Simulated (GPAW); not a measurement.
## 1T-HgBrI monolayer: work function by functional and basis

Aim: the work function of both faces of 1T-HgBrI monolayer, and its spread over functionals and bases. Where a layer proves gapped, the work function hangs on where the smearing puts the Fermi level, and the band edges take its place.

Main program and level: GPAW 26.7.0; GPAW, PAW setups; layer in a repeated cell with vacuum, relaxation of atoms and in-plane cell, in the first sound run; inputs show where later runs differ.

This is a report of a sequence of runs, with most program output left out.

### Step 1. Starting point

The cell holds 3 atoms: 1 I, 1 Hg and 1 Br. Cell: a = 3.576 Å, b = 3.576 Å, c = 17.047 Å, α = 90.0°, β = 90.0°, γ = 120.0°. Vacuum lies along c.

### Step 2. Relaxing the atoms

The atoms are relaxed first, since the surface dipole, and with it the work function, follows the positions of the outer layers.

Input file run.py:

```python
import json
import numpy as np
from ase import Atoms
from ase.filters import FrechetCellFilter
from ase.optimize import BFGS
from gpaw import GPAW, PW

slab = Atoms(
    ['I', 'Hg', 'Br'],
    positions=[
        [1.78796, 1.03228, 7.00000],
        [0.00000, 0.00000, 8.68360],
        [-0.00000, 2.06455, 10.04679]],
    cell=[[3.57591, 0.0, 0.0], [-1.78796, 3.09683, 0.0], [0.0, 0.0, 17.0468]],
    pbc=[True, True, True])

slab.calc = GPAW(mode=PW(600), xc='PBE', kpts={'size': (9, 9, 1), 'gamma': True},
                 occupations={'name': 'fermi-dirac', 'width': 0.05}, nbands='160%',
                 convergence={'density': 1e-05}, maxiter=200,
                 symmetry={'tolerance': 1e-3}, txt='slab.txt')
result = {}
# The in-plane cell is free; stress needs a cell that repeats along all three vectors
path = []
opt = BFGS(FrechetCellFilter(slab, mask=[1, 1, 0, 0, 0, 1]), maxstep=0.2)
opt.attach(lambda: path.append((slab.get_potential_energy(), slab.positions.tolist(), slab.get_forces().tolist())))
result['relaxed'] = bool(opt.run(fmax=0.02, steps=45))
result['path'] = path
result['cell'] = slab.cell.tolist()
print('in-plane lattice', slab.cell.cellpar().round(4)[[0, 1, 5]])
energy = slab.get_potential_energy()
fermi = slab.calc.get_fermi_level()
v = slab.calc.get_electrostatic_potential().mean((0, 1)) - fermi
n = slab.calc.get_pseudo_density().mean((0, 1))
L = slab.cell[2, 2]
z = np.arange(len(v)) * L / len(v)
low, high = slab.positions[:, 2].min(), slab.positions[:, 2].max()
below, above = np.interp([low - 4.8, high + 4.8], z, v)
slopes = [np.interp(x, z, np.gradient(v, z)) for x in (low - 4.8, high + 4.8)]
eps = np.array([[slab.calc.get_eigenvalues(k, s) for k in range(len(slab.calc.get_ibz_k_points()))]
                for s in range(slab.calc.get_number_of_spins())]) - fermi
top, bottom = eps[eps < 0].max(), eps[eps > 0].min()
dipole = slab.get_dipole_moment()[2]
print(f'energy {energy:.4f} eV, Fermi level {fermi:.4f} eV, dipole {dipole:.5f} e A')
print(f'potential 4.8 A off the faces, from the Fermi level: lower {below:.4f} eV, upper {above:.4f} eV')
print(f'slope of the potential there: lower {slopes[0]:.5f}, upper {slopes[1]:.5f} eV/A')
print(f'nearest levels on the mesh: {top:.4f} and {bottom:.4f} eV')
print('magnetic moment', round(slab.get_magnetic_moment(), 3))
result.update(energy=energy, fermi=fermi, dipole=dipole, below=below, above=above, slopes=slopes, edges=[top, bottom],
              z=z.tolist(), v=v.tolist(), n=n.tolist(), positions=slab.positions.tolist(),
              forces=slab.get_forces(apply_constraint=False).tolist(), moments=slab.get_magnetic_moments().tolist())
json.dump(result, open('result.json', 'w'))
```

On the command line:

```
$ OMP_NUM_THREADS=1 OPENBLAS_NUM_THREADS=1 python run.py
```

It took 6.1 min on 1 thread of AMD EPYC 9R14 (Zen 4), shared host; peak memory 0.44 GiB.

This step gave:

* dipole along the normal: -0.05934 e·Å
* levels nearest the Fermi level on the mesh: -0.8679, 0.8545 eV from the Fermi level

Electrostatic potential energy of an electron (without an applied field's), less the Fermi level, planar mean against z:

z (Å), electrostatic potential energy of an electron (without an applied field's), less the Fermi level, planar mean (eV) and a bar from the least value:
```
        0        5.6 ##############################
        1        5.5 ##############################
        2        5.5 ##############################
        3        5.4 ##############################
        4        5.4 #############################
        5        5.2 #############################
        6        1.7 #######################
        7      -12.5 
        8       -2.3 #################
        9       -6.2 ##########
       10       -7.3 #########
       11        2.9 #########################
       12        5.6 ##############################
       13        5.7 ##############################
       14        5.7 ##############################
       15        5.6 ##############################
       16        5.6 ##############################
```

Pseudo valence density, planar mean against z:

| z (Å) | pseudo valence density, planar mean (e/Å³) |
| --- | --- |
| 3 | 2.5e-5 |
| 4 | 4.9e-4 |
| 5 | 0.00964 |
| 6 | 0.147 |
| 7 | 0.149 |
| 8 | 0.337 |
| 9 | 0.733 |
| 10 | 0.275 |
| 11 | 0.140 |
| 12 | 0.00682 |
| 13 | 3.1e-4 |
| 14 | 1.4e-5 |

The relaxation lowered the energy of the cell by 3.38 eV (energies extrapolated to zero smearing; the optimiser's log prints free energies). The largest force left on a free atom is 0.0072 eV/Å.

### Step 3. The slab's potential

With the geometry fixed, the planar mean of the potential gives the vacuum level on each side.

This step: GPAW, PAW setups; slab in vacuum (GPAW 26.7.0).

The cell differs from the one that the last finished run ended in (c 17.047 → 17.316 Å).

Edit run.py of step 2 so:

```diff
@@ -3,4 +3,2 @@
 from ase import Atoms
-from ase.filters import FrechetCellFilter
-from ase.optimize import BFGS
 from gpaw import GPAW, PW
@@ -10,21 +8,14 @@
     positions=[
-        [1.78796, 1.03228, 7.00000],
-        [0.00000, 0.00000, 8.68360],
-        [-0.00000, 2.06455, 10.04679]],
-    cell=[[3.57591, 0.0, 0.0], [-1.78796, 3.09683, 0.0], [0.0, 0.0, 17.0468]],
-    pbc=[True, True, True])
+        [2.13757, 1.23413, 7.00000],
+        [0.00000, 0.00000, 8.77084],
+        [0.00000, 2.46825, 10.31562]],
+    cell=[[4.27513, 0.0, 0.0], [-2.13757, 3.70238, 0.0], [0.0, 0.0, 17.3156]],
+    pbc=[True, True, False])
 
-slab.calc = GPAW(mode=PW(600), xc='PBE', kpts={'size': (9, 9, 1), 'gamma': True},
+slab.calc = GPAW(mode=PW(400), xc='PBE', kpts={'size': (9, 9, 1), 'gamma': True},
                  occupations={'name': 'fermi-dirac', 'width': 0.05}, nbands='160%',
                  convergence={'density': 1e-05}, maxiter=200,
+                 poissonsolver={'dipolelayer': 'xy'},
                  symmetry={'tolerance': 1e-3}, txt='slab.txt')
 result = {}
-# The in-plane cell is free; stress needs a cell that repeats along all three vectors
-path = []
-opt = BFGS(FrechetCellFilter(slab, mask=[1, 1, 0, 0, 0, 1]), maxstep=0.2)
-opt.attach(lambda: path.append((slab.get_potential_energy(), slab.positions.tolist(), slab.get_forces().tolist())))
-result['relaxed'] = bool(opt.run(fmax=0.02, steps=45))
-result['path'] = path
-result['cell'] = slab.cell.tolist()
-print('in-plane lattice', slab.cell.cellpar().round(4)[[0, 1, 5]])
 energy = slab.get_potential_energy()
```

Elapsed: 15 s, on 1 thread; peak memory 0.22 GiB.

This step gave:

```yaml
dipole_along_the_normal: -0.04160 e·Å
levels_nearest_the_fermi_level_on_the_mesh: -0.8690, 0.8560 eV from the Fermi level
upper_work_function: 5.802 eV
lower_work_function: 5.327 eV
upper_ionisation_energy: 6.671 eV
```

The electrostatic potential energy of an electron (without an applied field's), less the Fermi level, planar mean by z:

```
z (Å)  electrostatic potential energy of an electron (without an applied field's), less the Fermi level, planar mean (eV)
    0                                                                                                                5.56
    1                                                                                                                5.33
    2                                                                                                                5.33
    3                                                                                                                5.33
    4                                                                                                                5.32
    5                                                                                                                5.19
    6                                                                                                                2.70
    7                                                                                                               -13.0
    8                                                                                                               -1.55
    9                                                                                                               -7.82
   10                                                                                                               -5.61
   11                                                                                                                1.70
   12                                                                                                                5.62
   13                                                                                                                5.79
   14                                                                                                                5.80
   15                                                                                                                5.80
   16                                                                                                                5.80
   17                                                                                                                5.76
```

Table of pseudo valence density, planar mean by z:

z (Å), pseudo valence density, planar mean (e/Å³) and a bar from the least value:
```
     0.00       0.00 
     0.65       0.00 
     1.08       0.00 
     1.73       0.00 
     2.38       0.00 
     3.03       0.00 
     3.46       0.00 
     4.11       0.00 
     4.76       0.00 
     5.41       0.02 #
     5.84       0.07 ##
     6.49       0.24 ######
     7.14       0.15 ####
     7.58       0.29 #######
     8.22       0.42 ###########
     8.87       1.16 ##############################
     9.52       0.33 ########
     9.96       0.30 ########
    10.61       0.26 #######
    11.26       0.10 ###
    11.69       0.03 #
    12.34       0.00 
    12.99       0.00 
    13.64       0.00 
    14.07       0.00 
    14.72       0.00 
    15.37       0.00 
    16.02       0.00 
    16.45       0.00 
    17.10       0.00
```

The layer is gapped, so the Fermi level lies somewhere inside the gap, set by smearing and numerics, and these work functions are no property of the material; the band edges below the vacuum level are. The potential is flat to 1.5e-4 eV/Å where it is read, so the vacuum is wide enough.

### Step 4. Self-consistent run: xc = "revPBE"

The same geometry under revPBE, to see how far the functional moves the levels against the vacuum.

Edit run.py of step 3 so:

```diff
@@ -14,3 +14,3 @@
 
-slab.calc = GPAW(mode=PW(400), xc='PBE', kpts={'size': (9, 9, 1), 'gamma': True},
+slab.calc = GPAW(mode=PW(400), xc='revPBE', kpts={'size': (9, 9, 1), 'gamma': True},
                  occupations={'name': 'fermi-dirac', 'width': 0.05}, nbands='160%',
```

The job ended after 15 s (1 thread; peak memory 0.22 GiB).

This step gave:

```yaml
dipole_along_the_normal: -0.04147 e·Å
levels_nearest_the_fermi_level_on_the_mesh: -0.8957, 0.9007 eV from the Fermi level
upper_work_function: 5.704 eV
lower_work_function: 5.230 eV
upper_ionisation_energy: 6.600 eV
```

The electrostatic potential energy of an electron (without an applied field's), less the Fermi level, planar mean by z:

| z (Å) | electrostatic potential energy of an electron (without an applied field's), less the Fermi level, planar mean (eV) |
| --- | --- |
| 0.0 | 5.47 |
| 0.5 | 5.23 |
| 1.0 | 5.23 |
| 1.5 | 5.23 |
| 2.0 | 5.23 |
| 2.5 | 5.23 |
| 3.0 | 5.23 |
| 3.5 | 5.23 |
| 4.0 | 5.22 |
| 4.5 | 5.20 |
| 5.0 | 5.09 |
| 5.5 | 4.62 |
| 6.0 | 2.61 |
| 6.5 | -4.49 |
| 7.0 | -13.1 |
| 7.5 | -5.60 |
| 8.0 | -1.65 |
| 8.5 | -7.38 |
| 9.0 | -7.92 |
| 9.5 | -2.10 |
| 10.0 | -5.71 |
| 10.5 | -6.85 |
| 11.0 | 1.61 |
| 11.5 | 4.83 |
| 12.0 | 5.52 |
| 12.5 | 5.66 |
| 13.0 | 5.70 |
| 13.5 | 5.70 |
| 14.0 | 5.70 |
| 14.5 | 5.70 |
| 15.0 | 5.70 |
| 15.5 | 5.70 |
| 16.0 | 5.70 |
| 16.5 | 5.70 |
| 17.0 | 5.66 |

The pseudo valence density, planar mean by z:

```csv
z (Å),"pseudo valence density, planar mean (e/Å³)"
3,2.0e-5
4,3.7e-4
5,0.00673
6,0.113
7,0.135
8,0.291
9,0.941
10,0.294
11,0.178
12,0.0103
13,4.4e-4
14,2.1e-5
```

Force by atom:

| atom | x (eV/Å) | y (eV/Å) | z (eV/Å) | size |
| --- | --- | --- | --- | --- |
| I1 | 0.000 | 0.000 | -0.154 | 0.154 |
| Hg2 | 0.000 | 0.000 | 0.010 | 0.010 |
| Br3 | 0.000 | 0.000 | 0.143 | 0.143 |

The highest filled level lies 0.896 eV under the Fermi level, so the ionisation energy from the upper face is 5.704 + 0.896 = 6.600 eV, against 6.671 eV in the base run.

### Step 5. Self-consistent run: xc = "vdW-DF2"

The same geometry under vdW-DF2, to see how far the functional moves the levels against the vacuum (the van der Waals functionals take revPBE setups).

Edit run.py of step 4 so:

```diff
@@ -14,3 +14,3 @@
 
-slab.calc = GPAW(mode=PW(400), xc='revPBE', kpts={'size': (9, 9, 1), 'gamma': True},
+slab.calc = GPAW(mode=PW(400), xc='vdW-DF2', kpts={'size': (9, 9, 1), 'gamma': True},
                  occupations={'name': 'fermi-dirac', 'width': 0.05}, nbands='160%',
```

Elapsed: 20 s, on 1 thread; peak memory 0.38 GiB.

This step gave:

- dipole along the normal: -0.04259 e·Å
- levels nearest the Fermi level on the mesh: -0.7973, 0.7455 eV from the Fermi level
- upper work function: 6.188 eV
- lower work function: 5.702 eV
- upper ionisation energy: 6.985 eV

The highest filled level lies 0.797 eV under the Fermi level, so the ionisation energy from the upper face is 6.188 + 0.797 = 6.985 eV, against 6.671 eV in the base run.

### Step 6. OptPBE vdW: xc = "optPBE-vdW"

The same geometry under optPBE-vdW, to see how far the functional moves the levels against the vacuum (the van der Waals functionals take revPBE setups).

Edit run.py of step 5 so:

```diff
@@ -14,3 +14,3 @@
 
-slab.calc = GPAW(mode=PW(400), xc='vdW-DF2', kpts={'size': (9, 9, 1), 'gamma': True},
+slab.calc = GPAW(mode=PW(400), xc='optPBE-vdW', kpts={'size': (9, 9, 1), 'gamma': True},
                  occupations={'name': 'fermi-dirac', 'width': 0.05}, nbands='160%',
```

It took 22 s on 1 thread; peak memory 0.38 GiB.

Numbers from this step:

| Item | Value |
| --- | --- |
| dipole along the normal | -0.04178 e·Å |
| levels nearest the Fermi level on the mesh | -0.8667, 0.8389 eV from the Fermi level |
| upper work function | 6.019 eV |
| lower work function | 5.542 eV |
| upper ionisation energy | 6.886 eV |

The highest filled level lies 0.867 eV under the Fermi level, so the ionisation energy from the upper face is 6.019 + 0.867 = 6.886 eV, against 6.671 eV in the base run.

### Step 7. Self-consistent run: xc = "RPBE"

The same geometry under RPBE, to see how far the functional moves the levels against the vacuum.

Edit run.py of step 6 so:

```diff
@@ -14,3 +14,3 @@
 
-slab.calc = GPAW(mode=PW(400), xc='optPBE-vdW', kpts={'size': (9, 9, 1), 'gamma': True},
+slab.calc = GPAW(mode=PW(400), xc='RPBE', kpts={'size': (9, 9, 1), 'gamma': True},
                  occupations={'name': 'fermi-dirac', 'width': 0.05}, nbands='160%',
```

The job ended after 15 s (1 thread; peak memory 0.22 GiB).

This step gave:

```
dipole along the normal                    : -0.04174 e·Å
levels nearest the Fermi level on the mesh : -0.9018, 0.9040 eV from the Fermi level
upper work function                        : 5.709 eV
lower work function                        : 5.232 eV
upper ionisation energy                    : 6.611 eV
```

The highest filled level lies 0.902 eV under the Fermi level, so the ionisation energy from the upper face is 5.709 + 0.902 = 6.611 eV, against 6.671 eV in the base run.

### Step 8. Self-consistent run: xc = "LDA"

The same geometry under LDA, to see how far the functional moves the levels against the vacuum.

Edit run.py of step 7 so:

```diff
@@ -14,3 +14,3 @@
 
-slab.calc = GPAW(mode=PW(400), xc='RPBE', kpts={'size': (9, 9, 1), 'gamma': True},
+slab.calc = GPAW(mode=PW(400), xc='LDA', kpts={'size': (9, 9, 1), 'gamma': True},
                  occupations={'name': 'fermi-dirac', 'width': 0.05}, nbands='160%',
```

The job ended after 14 s (1 thread; peak memory 0.21 GiB).

This step gave:

| Quantity | Value |
| --- | --- |
| dipole along the normal | -0.04205 e·Å |
| levels nearest the Fermi level on the mesh | -0.7990, 0.7685 eV from the Fermi level |
| upper work function | 6.077 eV |
| lower work function | 5.597 eV |
| upper ionisation energy | 6.876 eV |

The highest filled level lies 0.799 eV under the Fermi level, so the ionisation energy from the upper face is 6.077 + 0.799 = 6.876 eV, against 6.671 eV in the base run.

### Step 9. Real-space grid: mode = "fd"

A real-space grid is a second complete basis, so it checks the plane-wave result.

Edit run.py of step 8 so:

```diff
@@ -3,3 +3,3 @@
 from ase import Atoms
-from gpaw import GPAW, PW
+from gpaw import GPAW
 
@@ -14,3 +14,3 @@
 
-slab.calc = GPAW(mode=PW(400), xc='LDA', kpts={'size': (9, 9, 1), 'gamma': True},
+slab.calc = GPAW(mode='fd', h=0.18, xc='PBE', kpts={'size': (9, 9, 1), 'gamma': True},
                  occupations={'name': 'fermi-dirac', 'width': 0.05}, nbands='160%',
```

Elapsed: 69 s, on 1 thread; peak memory 0.51 GiB.

Numbers from this step:

| Quantity | Value |
| --- | --- |
| dipole along the normal | -0.04160 e·Å |
| levels nearest the Fermi level on the mesh | -0.8705, 0.8573 eV from the Fermi level |
| upper work function | 5.800 eV |
| lower work function | 5.325 eV |
| upper ionisation energy | 6.671 eV |

The electrostatic potential energy of an electron (without an applied field's), less the Fermi level, planar mean by z:

| z (Å) | electrostatic potential energy of an electron (without an applied field's), less the Fermi level, planar mean (eV) |
| --- | --- |
| 0.0 | 5.56 |
| 0.5 | 5.33 |
| 1.0 | 5.33 |
| 1.5 | 5.33 |
| 2.0 | 5.33 |
| 2.5 | 5.33 |
| 3.0 | 5.32 |
| 3.5 | 5.32 |
| 4.0 | 5.32 |
| 4.5 | 5.29 |
| 5.0 | 5.19 |
| 5.5 | 4.72 |
| 6.0 | 2.70 |
| 6.5 | -4.41 |
| 7.0 | -13.0 |
| 7.5 | -5.49 |
| 8.0 | -1.57 |
| 8.5 | -7.29 |
| 9.0 | -7.81 |
| 9.5 | -1.99 |
| 10.0 | -5.62 |
| 10.5 | -6.71 |
| 11.0 | 1.73 |
| 11.5 | 4.92 |
| 12.0 | 5.62 |
| 12.5 | 5.76 |
| 13.0 | 5.79 |
| 13.5 | 5.80 |
| 14.0 | 5.80 |
| 14.5 | 5.80 |
| 15.0 | 5.80 |
| 15.5 | 5.8 |
| 16.0 | 5.8 |
| 16.5 | 5.80 |
| 17.0 | 5.80 |

The highest filled level lies 0.871 eV under the Fermi level, so the ionisation energy from the upper face is 5.800 + 0.871 = 6.671 eV, against 6.671 eV in the base run.

[end of part 1 of 2]

[Logs are printed without paths, hosts, clocks, repeated set-up lines and the standing remarks that a program may print on its own settings, such as how far it seeks lower states.]

[Hosts, paths, dates, database ids (printed as entryN), source tags and the programs' standing remarks are cut or masked in the printed files.]
